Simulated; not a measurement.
# Ga2Se2 bilayer (AA') in a perpendicular field, part 2 of 4

Aim: how the Ga2Se2 bilayer (AA') screens a field along its normal, and what the field does to its bands. A positive field points along +c.

Plane-wave DFT, PBE-D3(BJ), built-in PAW (the session's first sound run).

So far. Step 2 (Relaxing the slab): The lattice constant a goes from 3.822 to 3.770 Å.

### 3. Single point, field 0

A sawtooth potential applies the field, turning back in the middle of the vacuum. With the dipole correction the typed value is the field outside the slab. The induced dipole is small, so the SCF threshold is tight.

The cell differs from the one that the last finished run ended in (c 48.276 → 30.801 Å).

The input, input.yaml:

```yaml
crystal:
  lattice:
    - [3.7698586711, 0.0, 0.0]
    - [-1.8849293355, 3.2647933778, 0.0]
    - [0.0, 0.0, 30.8009422247]
  atoms:
    - { symbol: Se, position: [0.3333333333, 0.6666666667, 0.2921988533] }
    - { symbol: Ga, position: [0.0, 0.0, 0.3305481336] }
    - { symbol: Ga, position: [0.0, 0.0, 0.4099257479] }
    - { symbol: Se, position: [0.3333333333, 0.6666666667, 0.4481989837] }
    - { symbol: Se, position: [0.0, 0.0, 0.5518010163] }
    - { symbol: Ga, position: [0.3333333333, 0.6666666667, 0.5900742521] }
    - { symbol: Ga, position: [0.3333333333, 0.6666666667, 0.6694518664] }
    - { symbol: Se, position: [0.0, 0.0, 0.7078011467] }
kpoints:
  mp_grid: { grid: [12, 12, 1] }
  band_path:
    path: [[0, 0, 0], [0.5, 0, 0], [0.33333333, 0.33333333, 0], [0, 0, 0]]
    npoints: 16
hamiltonian:
  xc: pbe
  dispersion: d3bj
scf:
  occupations: { method: fermi_dirac, width: 0.02585 }
  convergence: { dr2_threshold: 1.0e-10 }
efield:
  axis: 3
  dipole_correction: true
  ramp_position: 0.97
  ramp_width: 0.06
  amplitude: 0
output:
  dos: { projected: true, e_range: [-6, 5] }
  bader: true
  write_potential: true
  write_density: true
  volumetric_format: npy
  elf: true
```

Launch:

```bash
$ dft run input.yaml --threads 8 --pin off --max-ram 12288MiB --backend cpu --events-out ev --progress --plain --runs-dir out
```

Numbers of over 12 decimals in the logs are rounded to 6 here.

The program printed:

```text
[...]
Crystal: 8 atoms, lattice volume = 379.092 Å³
Basis set: ecut = 420 eV, 7399 PW (Γ)
Bands: 70, of which v1, the nominal top of the filled ones, is band 58 counted from 1 (57 counted from 0)
Symmetry: 6 space group operations
k-points: 19 of 144 (time reversal used)
[...]
SCF iter   1: F=—  HF=-37015.118537 eV  |F-HF|=—  |Δ(HF+E_count)|=         —  Δρ=1.35e-3  dr2=1.91e-2  ethr=1.77e-3  p=0.000 e·Å  D=1.75e-13 V/Å  ΔV_dip=-0.00 eV  dr2_dipole=2.89e-8  V_vac-E_F(+/−)=4.81/4.81 eV  ⟨swp⟩=7.3  Hψ=5258  notcnv=0  defer=4
efield: sawtooth ramp at fractional position 0.9700 (set: `efield.ramp_position`, or a place that a band, a saddle search or an elastic batch's reference lends), width 0.0600; the density the first Hamiltonian is built on has a dipole p = 0.000 e·Å; the dipole correction subtracts the counter field D = 1.75e-13 V/Å, which shifts the + side's vacuum level by -0.00 eV against the − side's; the planar-averaged density in the ramp window peaks in size at 1.2e-5 e/Å³
[...]
SCF iter   2: F=—  HF=-37015.114621 eV  |F-HF|=—  |Δ(HF+E_count)|=   3.92e-3  Δρ=9.51e-4  dr2=1.72e-2  ethr=1.64e-5  p=0.000 e·Å  D=3.79e-5 V/Å  ΔV_dip=-0.00 eV  dr2_dipole=1.17e-7  V_vac-E_F(+/−)=4.65/4.65 eV  ⟨swp⟩=2.1  Hψ=2347  notcnv=0  defer=144
[...]
SCF iter  12: F=-37015.112887 eV  HF=-37015.112887 eV  |F-HF|=7.28e-12  |Δ(HF+E_count)|=  5.31e-10  Δρ=8.53e-8  dr2=5.77e-11  ethr=1.00e-12  p=-0.000 e·Å  D=-5.30e-7 V/Å  ΔV_dip=0.00 eV  dr2_dipole=2.42e-11  V_vac-E_F(+/−)=4.68/4.68 eV  ⟨swp⟩=9.7  Hψ=5450  notcnv=0
SCF 1 converged in 12 iterations: F = -37015.112887 eV  dr2 = 5.77e-11
[...]
NSCF: frozen V_eff on 49 k-points
efield: sawtooth ramp at fractional position 0.9700 (kept from the solve that this one continues, or follows in the run), width 0.0600; the density the first Hamiltonian is built on has a dipole p = -0.000 e·Å; the dipole correction subtracts the counter field D = -5.30e-7 V/Å, which shifts the + side's vacuum level by +0.00 eV against the − side's; the planar-averaged density in the ramp window peaks in size at 1.1e-5 e/Å³
WARN: The output density's exchange-correlation potential varies sharply where the density is thin. Do not read a vacuum level from v_tot or v_xc, or from such a field of the output density. On a cell that repeats whose density bears no net charge and no dipole along the vacuum's axis use v_es (v_loc + v_h of the components); under efield.dipole_correction with no amplitude use v_es + v_field, which holds any externa [...]
SCF converged after 12 iterations
Free energy (F): -37015.112887 eV
[...]
Internal energy: -37015.112887 eV  (E = F + TS)
E sigma→0 (E₀):  -37015.112887 eV
Fermi energy:    1.723088 eV
Dipole field:    D = 0.000004 V/Å  (p = 0.000009 e·Å, saw-weighted, corrected)
Work function:   Φ+ = 4.6776 eV   Φ− = 4.6777 eV
Levels:          The Fermi level and band energies are counted from a zero that moves with the ramp; work functions are not
[...]
--- Band table (eV; the first three rows and the last of 19) ---
  k-point 0: bands = [... 54 lower, 0.1366, 0.1851, 0.1851, 0.8826, 2.4614, 3.0048, 3.5613, 3.6207, ... 8 higher]
  k-point 1: bands = [... 54 lower, 0.0289, 0.0848, 0.3251, 0.9322, 2.9774, 3.3760, 3.9913, 4.0579, ... 8 higher]
  k-point 2: bands = [... 54 lower, -0.2382, -0.1688, 0.3837, 0.8445, 3.6161, 3.7578, 3.9003, 4.0876, ... 8 higher]
  k-point 18: bands = [... 54 lower, -1.0580, -1.0580, -0.7201, -0.7201, 2.9870, 3.2974, 3.9222, 3.9222, ... 8 higher]
--- Bader charges: 8 sites ---
  site symbol  charge [e]  shift [e]
     0     Se     -0.6698     0.0006
     1     Ga      0.6698     0.0006
     2     Ga      0.6677     0.0006
     3     Se     -0.6677     0.0006
     4     Se     -0.6678     0.0006
     5     Ga      0.6678     0.0006
     6     Ga      0.6698     0.0006
     7     Se     -0.6698     0.0006
  estimated error of the sums over rays = 2.8e-4 e
```

It took 27 s on 8 threads of Arm Neoverse V2, shared host; peak memory 2 GiB.

Numbers from this step:

```
gap on the k-mesh                  : 1.529 eV
dipole along the normal            : 8.96e-6 e·Å
gap along the path                 : 1.530 eV
smallest direct gap along the path : 1.579 eV
ionisation energy, upper face      : 5.469 eV
electron affinity, upper face      : 3.939 eV
gap, the smaller of path and mesh  : 1.529 eV
```

Running mean over a fixed 2.7 Å (it still follows the layers) of the planar mean; the ramp of the sawtooth is left out. Table of electron's electrostatic potential energy less the Fermi level by z:

| z (Å) | electron's electrostatic potential energy less the Fermi level (eV) |
| --- | --- |
| 3.5 | 4.68 |
| 4.0 | 4.68 |
| 4.5 | 4.68 |
| 5.0 | 4.68 |
| 5.5 | 4.67 |
| 6.0 | 4.64 |
| 6.5 | 4.49 |
| 7.0 | 3.87 |
| 7.5 | 2.52 |
| 8.0 | 0.812 |
| 8.5 | -1.27 |
| 9.0 | -3.05 |
| 9.5 | -4.15 |
| 10.0 | -3.81 |
| 10.5 | -2.92 |
| 11.0 | -2.26 |
| 11.5 | -2.06 |
| 12.0 | -2.50 |
| 12.5 | -3.27 |
| 13.0 | -4.12 |
| 13.5 | -3.90 |
| 14.0 | -2.48 |
| 14.5 | -0.665 |
| 15.0 | 0.688 |
| 15.5 | 0.906 |
| 16.0 | 0.314 |
| 16.5 | -1.42 |
| 17.0 | -3.12 |
| 17.5 | -4.19 |
| 18.0 | -3.83 |
| 18.5 | -2.93 |
| 19.0 | -2.27 |
| 19.5 | -2.06 |
| 20.0 | -2.50 |
| 20.5 | -3.26 |
| 21.0 | -4.10 |
| 21.5 | -3.85 |
| 22.0 | -2.39 |
| 22.5 | -0.438 |
| 23.0 | 1.54 |
| 23.5 | 3.11 |
| 24.0 | 4.22 |
| 24.5 | 4.57 |
| 25.0 | 4.65 |
| 25.5 | 4.67 |
| 26.0 | 4.68 |
| 26.5 | 4.68 |
| 27.0 | 4.68 |
| 27.5 | 4.68 |

The density of states has structure finer than the step of the table below, so its rows give means over 0.2 eV, whole bins alone (the curve runs from -6 to 2.71 eV). Peaks (eV: height): -4.79: 11.7, -4.43: 11.2, -2.75: 11.4, -2.64: 21.5, -2.42: 11.9, -1.34: 13.4, 2.05: 10.00.

Density of states against energy, zero at the Fermi level of the run, which the smearing sets inside the gap; means over each step:

```csv
energy (eV),density of states (states/eV a cell)
-5.8,1.10
-5.6,0.988
-5.4,0.913
-5.2,0.908
-5.0,1.24
-4.8,3.09
-4.6,3.30
-4.4,6.86
-4.2,6.08
-4.0,3.01
-3.8,3.37
-3.6,5.27
-3.4,8.03
-3.2,6.21
-3.0,7.42
-2.8,9.81
-2.6,10.1
-2.4,7.36
-2.2,6.10
-2.0,4.58
-1.8,3.73
-1.6,2.60
-1.4,4.69
-1.2,0.764
-1.0,0.892
-0.8,1.02
-0.6,0
-0.4,0
-0.2,0
0.0,0
0.2,0
0.4,0
0.6,0
0.8,0.0232
1.0,0.569
1.2,1.97
1.4,3.90
1.6,6.50
1.8,7.44
2.0,8.10
2.2,7.09
2.4,3.70
2.6,0.747
```

Projected DOS per atom over height of the atomic layer and energy from the Fermi level. Layers: Se Ga Ga Se Se Ga Ga Se from below.

Values in states/eV, 22 rows by 8 columns, each cell a mean:
```
0.16 0.30 0.29 0.17 0.17 0.29 0.30 0.16
0.69 1.01 1.04 0.70 0.70 1.04 1.01 0.69
0.71 1.02 0.96 0.69 0.69 0.96 1.02 0.71
0.31 0.44 0.48 0.31 0.31 0.48 0.44 0.31
0.04 0.05 0.08 0.05 0.05 0.08 0.05 0.04
0.00 0.00 0.00 0.00 0.00 0.00 0.00 0.00
0.00 0.00 0.00 0.00 0.00 0.00 0.00 0.00
0.00 0.00 0.00 0.00 0.00 0.00 0.00 0.00
0.06 0.02 0.02 0.06 0.06 0.02 0.02 0.06
0.14 0.06 0.07 0.18 0.18 0.07 0.06 0.14
0.53 0.20 0.23 0.50 0.50 0.23 0.20 0.53
0.72 0.27 0.26 0.66 0.66 0.26 0.27 0.72
1.09 0.48 0.48 1.02 1.02 0.48 0.48 1.09
1.78 0.45 0.54 1.90 1.90 0.54 0.45 1.78
1.55 0.42 0.39 1.32 1.32 0.39 0.42 1.55
1.37 0.50 0.38 1.14 1.14 0.38 0.50 1.37
0.56 0.26 0.27 0.64 0.64 0.27 0.26 0.56
0.84 0.52 0.52 0.88 0.88 0.52 0.52 0.84
0.53 0.36 0.43 0.79 0.79 0.43 0.36 0.53
0.21 0.13 0.13 0.23 0.23 0.13 0.13 0.21
0.14 0.09 0.09 0.14 0.14 0.09 0.09 0.14
0.16 0.12 0.11 0.16 0.16 0.11 0.12 0.16
```
Columns: height of the atomic layer (Å) from 9 to 21.8 (not evenly spaced); rows upwards: energy from the Fermi level (eV) from -5.96 to 2.68.

The electronic bands at the labelled points (eV, zero at the Fermi level of the run, which the smearing sets inside the gap):

```
  point  band 55  band 56  band 57  band 58  band 59  band 60  band 61  band 62
      Γ    -1.59    -1.54    -1.54    -0.84     0.74     1.28     1.84     1.90
halfway    -2.28    -2.20    -1.40    -1.19     1.55     1.78     1.94     1.99
      M    -2.74    -2.72    -2.59    -2.32     0.90     1.08     1.32     1.37
halfway    -2.78    -2.71    -2.46    -2.33     1.64     1.71     1.75     2.05
      K    -2.78    -2.78    -2.44    -2.44     1.26     1.57     2.20     2.20
halfway    -2.81    -2.80    -1.41    -1.33     2.23     2.31     2.45     2.50
      Γ    -1.59    -1.54    -1.54    -0.84     0.74     1.28     1.84     1.90
```

ELF in the ca plane at fractional y = 0.667, with atoms of Se and Ga within 0.2 Å of it. It is the smooth field of the valence electrons, not physical close to the nuclei.

Ten even steps from '0' (0.00) to '9' (0.88), each cell a mean:
```
00000000000000000112333223454322333210036777
00000000000000000000122223454322221000047777
00000000000000000123444323444323444320026777
00000000000000024677887532222246788763003566
00000000000001257999888742101257888997101233
00000000000001368998457752000267745899300022
00000000000001479997227752000267623799400012
00000000000001368998568752000257856898300122
00000000000000247899888742101257888986101244
00000000000000013567777532222235777752013566
```
Columns run along c (16.0 Å, from fractional 0.05 to 0.57 of the cell), rows up along a (3.8 Å). Atoms in or near the plane, at fractional coordinates: Se at (0.29, 0.33), Se at (0.45, 0.33).

Valence density in the ca plane at fractional y = 0.667, with atoms of Se and Ga within 0.2 Å of it. It is the smooth field of the valence electrons, not physical close to the nuclei.

Values in e/Å³, 6 rows by 16 columns, each cell a mean:
```
 0  0  0  0  0  0  0  0  0  0  0  0  0  0  0  0
 0  0  0  0  0  0  0  0  0  0  0  0  0  0  0  0
 0  0  0  0  0  0  0  1  0  0  0  0  1  0  0  0
 0  0  0  0  0  0  1 15  1  0  0  1 15  1  0  0
 0  0  0  0  0  0  0  9  1  0  0  1  9  0  0  0
 0  0  0  0  0  0  0  1  0  0  0  0  1  0  0  0
```
Columns run along c (16.0 Å, from fractional 0.05 to 0.57 of the cell), rows up along a (3.8 Å). Atoms in or near the plane, at fractional coordinates: Se at (0.29, 0.33), Se at (0.45, 0.33).

Electrostatic potential energy in the ca plane at fractional y = 0.667, with atoms of Se and Ga within 0.2 Å of it. With pseudopotentials it is smooth inside the atoms' cores, unlike the true potential.

Ten even steps from '0' (-17 eV) to '9' (6 eV), each cell a mean:
```
99999999999999999999887667888766788999998766
99999999999999999999887667888656788999998756
99999999999999999998887667888766788899998776
99999999999999999986556778898877655789999887
99999999999999999851002688999886200168999986
99999999999999999721320489999983023028999984
99999999999999999712540389999972044117999973
99999999999999999820220589999984022038999985
99999999999999999862003788999886300269999987
99999999999999999987667778888877766789999877
```
Columns run along c (16.0 Å, from fractional 0.05 to 0.57 of the cell; values clipped at the 3rd and 97th percentile), rows up along a (3.8 Å). Atoms in or near the plane, at fractional coordinates: Se at (0.29, 0.33), Se at (0.45, 0.33).

The gap is 1.53 eV, with the valence edge 5.47 eV and the conduction edge 3.94 eV under the upper vacuum level.

### 4. Single point, field 0.1 V/Å

input.yaml: that of step 3 with these lines changed.

```diff
@@ -30,6 +30,4 @@
   ramp_width: 0.06
-  amplitude: 0
+  amplitude: 0.1
 output:
-  dos: { projected: true, e_range: [-6, 5] }
-  bader: true
   write_potential: true
@@ -37,2 +35 @@
   volumetric_format: npy
-  elf: true
```

The program printed:

```text
[...]
Crystal: 8 atoms, lattice volume = 379.092 Å³
Basis set: ecut = 420 eV, 7399 PW (Γ)
Bands: 70, of which v1, the nominal top of the filled ones, is band 58 counted from 1 (57 counted from 0)
Symmetry: 6 space group operations
k-points: 19 of 144 (time reversal used)
[...]
k-point 0: bands = [... 54 lower, 0.1229, 0.2278, 0.2278, 0.8862, 2.4548, 3.0100, 3.5260, 3.6564, ... 8 higher]
  k-point 1: bands = [... 54 lower, 0.0146, 0.1244, 0.3204, 0.9370, 2.9676, 3.3842, 3.9566, 4.0926, ... 8 higher]
  k-point 2: bands = [... 54 lower, -0.2546, -0.1338, 0.3764, 0.8514, 3.5944, 3.7681, 3.8936, 4.1033, ... 8 higher]
  k-point 18: bands = [... 54 lower, -1.0671, -1.0648, -0.7241, -0.6967, 2.9753, 3.3080, 3.8641, 3.9786, ... 8 higher]
[key lines of the parts left out:]
SCF converged after 15 iterations
Free energy (F): -37015.117508 eV
Fermi energy:    1.722324 eV
Dipole field:    D = 0.044115 V/Å  (p = 0.092421 e·Å, saw-weighted, corrected)
```

The job ended after 19 s (8 threads; peak memory 1.8 GiB; 2.4 min of CPU time).

The dipole is 0.0924 e·Å, and the gap 1.518 eV.

### 5. Atoms held, field -0.1 V/Å

input.yaml: that of step 4 with these lines changed.

```diff
@@ -30,3 +30,3 @@
   ramp_width: 0.06
-  amplitude: 0.1
+  amplitude: -0.1
 output:
```

The program printed:

```text
[...]
Crystal: 8 atoms, lattice volume = 379.092 Å³
Basis set: ecut = 420 eV, 7399 PW (Γ)
Bands: 70, of which v1, the nominal top of the filled ones, is band 58 counted from 1 (57 counted from 0)
Symmetry: 6 space group operations
k-points: 19 of 144 (time reversal used)
[...]
k-point 0: bands = [... 54 lower, 0.1229, 0.2278, 0.2278, 0.8862, 2.4548, 3.0100, 3.5260, 3.6564, ... 8 higher]
  k-point 1: bands = [... 54 lower, 0.0146, 0.1244, 0.3204, 0.9370, 2.9676, 3.3842, 3.9566, 4.0926, ... 8 higher]
  k-point 2: bands = [... 54 lower, -0.2546, -0.1338, 0.3764, 0.8514, 3.5944, 3.7681, 3.8936, 4.1033, ... 8 higher]
  k-point 18: bands = [... 54 lower, -1.0671, -1.0648, -0.7241, -0.6967, 2.9753, 3.3080, 3.8641, 3.9786, ... 8 higher]
[key lines of the parts left out:]
SCF converged after 15 iterations
Free energy (F): -37015.117508 eV
Fermi energy:    1.722324 eV
Dipole field:    D = -0.044115 V/Å  (p = -0.092421 e·Å, saw-weighted, corrected)
```

Wall time 19 s (8 threads); peak memory 1.8 GiB; 2.5 min of CPU time.

The dipole is -0.0924 e·Å, and the gap 1.518 eV.

### 6. Single point, field 0.5 V/Å

input.yaml: that of step 5 with these lines changed.

```diff
@@ -30,3 +30,3 @@
   ramp_width: 0.06
-  amplitude: -0.1
+  amplitude: 0.5
 output:
```

The program printed:

```text
[...]
Crystal: 8 atoms, lattice volume = 379.092 Å³
Basis set: ecut = 420 eV, 7399 PW (Γ)
Bands: 70, of which v1, the nominal top of the filled ones, is band 58 counted from 1 (57 counted from 0)
Symmetry: 6 space group operations
k-points: 19 of 144 (time reversal used)
[...]
k-point 0: bands = [... 54 lower, 0.2651, 0.5001, 0.5001, 0.9582, 2.3252, 3.0917, 3.3197, 3.8805, ... 8 higher]
  k-point 1: bands = [... 54 lower, 0.1515, 0.2346, 0.3923, 1.0310, 2.7943, 3.5087, 3.7352, 4.2105, ... 8 higher]
  k-point 2: bands = [... 54 lower, -0.1313, 0.1253, 0.2436, 0.9757, 3.3507, 3.6399, 4.0123, 4.2944, ... 8 higher]
  k-point 18: bands = [... 54 lower, -1.2267, -1.1113, -0.6031, -0.5029, 2.7944, 3.4628, 3.6203, 4.1792, ... 8 higher]
[key lines of the parts left out:]
SCF converged after 17 iterations
Free energy (F): -37015.228512 eV
Fermi energy:    1.707628 eV
Dipole field:    D = 0.220984 V/Å  (p = 0.462961 e·Å, saw-weighted, corrected)
```

It took 21 s on 8 threads; peak memory 1.8 GiB.

The dipole is 0.463 e·Å, and the gap 1.290 eV.

### 7. Single point, field -0.3 V/Å

input.yaml: that of step 6 with these lines changed.

```diff
@@ -30,4 +30,6 @@
   ramp_width: 0.06
-  amplitude: 0.5
+  amplitude: -0.3
 output:
+  dos: { projected: true, e_range: [-6, 5] }
+  bader: true
   write_potential: true
@@ -35 +37,2 @@
   volumetric_format: npy
+  elf: true
```

The program printed:

```text
[...]
Crystal: 8 atoms, lattice volume = 379.092 Å³
Basis set: ecut = 420 eV, 7399 PW (Γ)
Bands: 70, of which v1, the nominal top of the filled ones, is band 58 counted from 1 (57 counted from 0)
Symmetry: 6 space group operations
k-points: 19 of 144 (time reversal used)
[...]
--- Bader charges: 8 sites ---
  site symbol  charge [e]  shift [e]
     0     Se     -0.6514     0.0006
     1     Ga      0.6736     0.0006
     2     Ga      0.6642     0.0007
     3     Se     -0.6796     0.0007
     4     Se     -0.6557     0.0006
     5     Ga      0.6711     0.0006
     6     Ga      0.6658     0.0007
     7     Se     -0.6881     0.0006
  estimated error of the sums over rays = 2.8e-4 e
[key lines of the parts left out:]
SCF converged after 15 iterations
Free energy (F): -37015.154487 eV
Fermi energy:    1.716857 eV
Dipole field:    D = -0.132422 V/Å  (p = -0.277423 e·Å, saw-weighted, corrected)
```

Elapsed: 30 s, on 8 threads; peak memory 2 GiB; 3.9 min of CPU time.

The dipole is -0.277 e·Å, and the gap 1.433 eV.

(Continued in part 3 of 4.)

[Logs are printed without paths, hosts, clocks, repeated set-up lines and the standing remarks that a program may print on its own settings, such as how far it seeks lower states.]

[Hosts, paths, dates, database ids (printed as entryN), source tags and the programs' standing remarks are cut or masked in the printed files.]

[Maps of the electrostatic potential energy from the program leave out the sawtooth potential of an applied field or a dipole correction, so their vacuum need not be flat; planar profiles and work functions include it.]
